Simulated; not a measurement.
# Quasiparticle gap of Sb (honeycomb multilayer), part 2 of 2

Wanted: the gap of Sb (honeycomb multilayer) with a many-body correction, and the time that it takes.

PBE, then G0W0 on it, plane waves, PAW. Known limits of the many-body steps: finite bands, screening cutoff and k mesh; no spin-orbit coupling in G0W0; screening cutoff under 40 eV in some runs.

So far. Step 2 (The PBE band structure): Over mesh and path the gap is 0.915 eV, from k = Γ to k = (0.000, 0.333, 0.000). The least direct gap found is 1.352 eV, at k = (0.250, 0.000, 0.000). The program's warnings for this run: xc potential rough in thin density. Step 3 (G0W0 on the 3×3×1 mesh): Over all 3 irreducible mesh points the G0W0 gap is 1.104 eV, from k = Γ to k = (0.000, 0.333, 0.000). The PBE gap of this run on the mesh is 0.892 eV.

## (4) Spin-orbit coupling in PBE

This run has two-component orbitals with spin-orbit coupling.

This step: DFT, PBE with spin-orbit coupling, plane waves, PAW; PAW set soft_1.

input.yaml

```yaml
crystal:
  lattice:
    - [4.078463948, 0.0, 0.0]
    - [-2.039231974, 3.5320533874, 0.0]
    - [0.0, 0.0, 37.8]
  atoms:
    - { symbol: Sb, position: [0.3333333333, 0.6666666667, 0.4468740392] }
    - { symbol: Sb, position: [0.6666666667, 0.3333333333, 0.4033444523] }
    - { symbol: Sb, position: [0.6666666667, 0.3333333333, 0.5966555477] }
    - { symbol: Sb, position: [0.3333333333, 0.6666666667, 0.5531259608] }
  periodic: [true, true, false]
kpoints:
  mp_grid: { grid: [6, 6, 1] }
  band_path:
    path:
      - [0.0, 0.0, 0.0]
      - [0.5, 0.0, 0.0]
      - [0.3333333333, 0.3333333333, 0.0]
      - [0.0, 0.3333333333, 0.0]
      - [0.25, 0.0, 0.0]
    npoints: 1
hamiltonian:
  xc: pbe
  pseudopotentials: { kind: paw_fr, paw: { folder: soft_1 } }
scf:
  occupations: { method: fermi_dirac, width: 0.02 }
  n_extra_bands: 10
magnetization:
  noncollinear: true
  spin_orbit: true
output:
  eigenvalues: true
  write_density: true
  write_potential: true
  elf: true
  volumetric_format: npy
```

Command:

```sh
$ dft run input.yaml --threads 4 --pin off --max-ram 17510MiB --backend cpu --events-out ev --progress --plain --runs-dir out
```

Numbers of over 12 decimals in the logs are rounded to 6 here.

The log of the run:

```text
[...]
non-collinear run that drives no moment, with spin-orbit: no starting moment large enough to seed its density (crystal.atoms[].spin), no starting occupations that ask for one, no magnetisation constraint and no magnetic field, so the semilocal B_xc is pinned to zero
Crystal: 4 atoms, lattice volume = 544.522 Å³
Basis set: ecut = 420 eV, 10591 PW (Γ)
Bands: 70, of which v1, the nominal top of the filled ones, is band 60 counted from 1 (59 counted from 0)
Symmetry: 12 space group operations + 12 with time reversal
[...]
k-points: 7 of 36 (time reversal used)
Projection manifold: j_resolved (fully-relativistic pseudo-atomic orbitals)
[...]
SCF iter   1: F=—  HF=-25947.618294 eV  |F-HF|=—  |Δ(HF+E_count)|=         —  Δρ=9.13e-3  dr2=4.87e-1  dr2_m=0.00e0 (ungated)  ethr=8.03e-4  |M|=0.00e0 ∫|m|=0.00e0 μB  |m|>n=0.0e0 m-floor=0.0e0 τ_xc=0.0e0  β_m=0.30  ⟨swp⟩=2.0  Hψ=3485  notcnv=0
[...]
spin=Noncollinear: Resta preconditioning applied to the charge; magnetization (m_x, m_y, m_z) channels mix plain (no charge-response kernel on spin).
SCF iter   2: F=—  HF=-25947.584288 eV  |F-HF|=—  |Δ(HF+E_count)|=   3.40e-2  Δρ=6.63e-3  dr2=2.52e-1  dr2_m=0.00e0 (ungated)  ethr=8.03e-4  |M|=0.00e0 ∫|m|=0.00e0 μB  |m|>n=0.0e0 m-floor=0.0e0 τ_xc=0.0e0  β_m=0.65  ⟨swp⟩=1.7  Hψ=579  notcnv=0
[...]
SCF iter   8: F=-25947.558607 eV  HF=-25947.558607 eV  |F-HF|=2.51e-8  |Δ(HF+E_count)|=   8.94e-7  Δρ=2.02e-6  dr2=8.23e-8  dr2_m=0.00e0 (ungated)  ethr=1.67e-10  |M|=0.00e0 ∫|m|=0.00e0 μB  |m|>n=0.0e0 m-floor=0.0e0 τ_xc=0.0e0  ⟨swp⟩=8.1  Hψ=2397  notcnv=0
SCF 1 converged in 8 iterations: F = -25947.558607 eV  dr2 = 8.23e-8
[...]
SCF converged after 8 iterations
Magnetization: |M| = 0.0000 μB,  M = (+0.0000, +0.0000, +0.0000) μB
Absolute magnetization: 0.0000 μB (∫|m|)
  site 0: m = (+0.0000, +0.0000, +0.0000) μB, |m| = 0.0000 μB  (R = 1.18 Å)
  site 1: m = (+0.0000, +0.0000, +0.0000) μB, |m| = 0.0000 μB  (R = 1.18 Å)
  site 2: m = (+0.0000, +0.0000, +0.0000) μB, |m| = 0.0000 μB  (R = 1.18 Å)
  site 3: m = (+0.0000, +0.0000, +0.0000) μB, |m| = 0.0000 μB  (R = 1.18 Å)
Free energy (F): -25947.558607 eV
[...]
Internal energy: -25947.558607 eV  (E = F + TS)
E sigma→0 (E₀):  -25947.558607 eV
Fermi energy:    -4.136162 eV
[...]
--- Band table (eV; the first three rows and the last of 7) ---
  k-point 0: bands = [... 56 lower, -4.4971, -4.4971, -4.4408, -4.4408, -3.2608, -3.2608, -2.8794, -2.8794, ... 6 higher]
  k-point 1: bands = [... 56 lower, -5.2212, -5.2212, -4.7596, -4.7596, -3.1320, -3.1320, -2.8572, -2.8572, ... 6 higher]
  k-point 2: bands = [... 56 lower, -5.8372, -5.8372, -5.3352, -5.3352, -3.7968, -3.7968, -3.2042, -3.2042, ... 6 higher]
  k-point 6: bands = [... 56 lower, -6.6497, -6.5114, -6.4096, -6.2110, -3.6318, -3.6096, -3.1695, -3.1534, ... 6 higher]
```

Wall time 37 s (4 threads of Arm Neoverse V1, shared host); peak memory 2.6 GiB; 2.4 min of CPU time.

Numbers from this step:

* gap: 0.6440 eV
* valence top at: Γ
* conduction bottom at: k = (0.000, 0.333, 0.000)
* least direct gap: 1.180 eV
* cell height: 37.8 Å
* thickness between outer atoms: 7.307 Å
* ionisation potential (top face): 4.441 eV
* electron affinity (top face): 3.797 eV

Over mesh and listed points the gap is 0.644 eV, from k = Γ to k = (0.000, 0.333, 0.000). The least direct gap found is 1.180 eV, at k = Γ. PBE+SOC against PBE: 0.644 − 0.915 = −0.271 eV, with the same mesh, set of files (read in its fully relativistic form for the spin-orbit run) and cutoff, and both edges at the same k points. The spin-orbit run sees mesh and listed points alone, so its gap is an upper bound: the coupling can move an edge off these points, the more so as this crystal has no centre of inversion, and the change over the zone, its sign included where it is small, is not known. The program's warnings for this run: xc potential rough in thin density.

## (5) The runs together

Each gap is the least one over the points named; times are wall times on shared hosts, not benchmarks. A G0W0 time includes the run's own self-consistent start. Runs with listed points see these and the mesh alone, so an edge that moves elsewhere is missed. Rows marked * are further runs, not shown as steps, whose inputs differ from the G0W0 step on the same start in the columns given; solver thresholds can differ too.

```tsv
level	mesh	files, cutoff	bands summed, screening	points	gap (eV)	valence top	conduction bottom	least direct gap (eV)	time
PBE	6×6×1	soft_1 PAW, 420 eV	-	mesh and path	0.915	Γ	(0.000, 0.333, 0.000)	1.352	9.4 s
PBE+SOC	6×6×1	soft_1 PAW, 420 eV	-	mesh and listed points	0.644	Γ	(0.000, 0.333, 0.000)	1.180	37 s
G0W0@PBE*	3×3×1	soft_1 PAW, 420 eV	297, 36 eV	all 3 irreducible mesh points	0.929	Γ	(0.000, 0.333, 0.000)	1.616	43 s
G0W0@PBE	3×3×1	soft_1 PAW, 420 eV	677, 65 eV	all 3 irreducible mesh points	1.104	Γ	(0.000, 0.333, 0.000)	1.732	3.9 min
```

## (6) Results

| Property | Result |
| --- | --- |
| PBE gap over mesh and path | 0.915 eV, from k = Γ to k = (0.000, 0.333, 0.000) |
| G0W0@PBE gap over all 3 irreducible mesh points | 1.104 eV, from k = Γ to k = (0.000, 0.333, 0.000) |
| PBE+SOC gap over mesh and listed points | 0.644 eV |
| GW settings | 3×3×1 mesh, 647 empty bands, screening to 65 eV, PAW set soft_1 files |
| known limits | finite bands, screening cutoff and k mesh; no spin-orbit coupling in G0W0; screening cutoff under 40 eV in some runs |

What this shows: Over all 3 irreducible mesh points the G0W0 gap is 1.104 eV, from k = Γ to k = (0.000, 0.333, 0.000). The PBE gap of this run on the mesh is 0.892 eV. The two states that bound the G0W0 gap lie that far apart at the start, so the correction of the gap is 1.104 − 0.892 = +0.212 eV. The valence state moves by −4.747 − (−4.521) = −0.226 eV and the conduction state by −3.643 − (−3.630) = −0.013 eV, on the run's own scale; with 297 bands the edge states move by +0.129 and +0.166 eV, so the split between the edges depends on the bands and cutoff. Both edges that PBE shows over mesh and path lie at k points where levels were corrected. Levels at other points were not corrected, so a lower G0W0 gap elsewhere in the zone is not ruled out. From 297 bands and 36 eV to 677 bands and 65 eV the gap moves by 1.104 − 0.929 = +0.175 eV; bands and screening cutoff rise together, so their parts are not told apart. Two runs can't test a law of convergence, so the limit is not known. PBE+SOC against PBE: 0.644 − 0.915 = −0.271 eV, with the same mesh, set of files (read in its fully relativistic form for the spin-orbit run) and cutoff, and both edges at the same k points. The spin-orbit run sees mesh and listed points alone, so its gap is an upper bound: the coupling can move an edge off these points, the more so as this crystal has no centre of inversion, and the change over the zone, its sign included where it is small, is not known. What spin-orbit coupling does to the G0W0 levels was not computed, so no sum with the G0W0 gap is formed. The G0W0 runs are scalar-relativistic. No pair of G0W0 runs that differ in the mesh alone is shown (3×3×1 is a supercell whose nearest images lie 12 Å apart), so the error from the mesh is not known here. G0W0 is shown with one set of atomic data (soft_1 PAW), so the error from the files is not known here. A screening cutoff under 40 eV is crude: G0W0@PBE with 297 bands at 36 eV.

[Paths, hosts, dates, memory and timing lines, banners, echoed tables and standing remarks are left out of the program output.]

[Logs are printed without paths, hosts, clocks, repeated set-up lines and the standing remarks that a program may print on its own settings, such as how far it seeks lower states.]

[Runs of the session that timed out or met a known fault of the program may be left out.]

[Cells called generated may have been cut or substituted from an entry of the Crystallography Open Database or the Materials Project.]

[Hosts, paths, dates, database ids (printed as entryN), source tags and the programs' standing remarks are cut or masked in the printed files.]
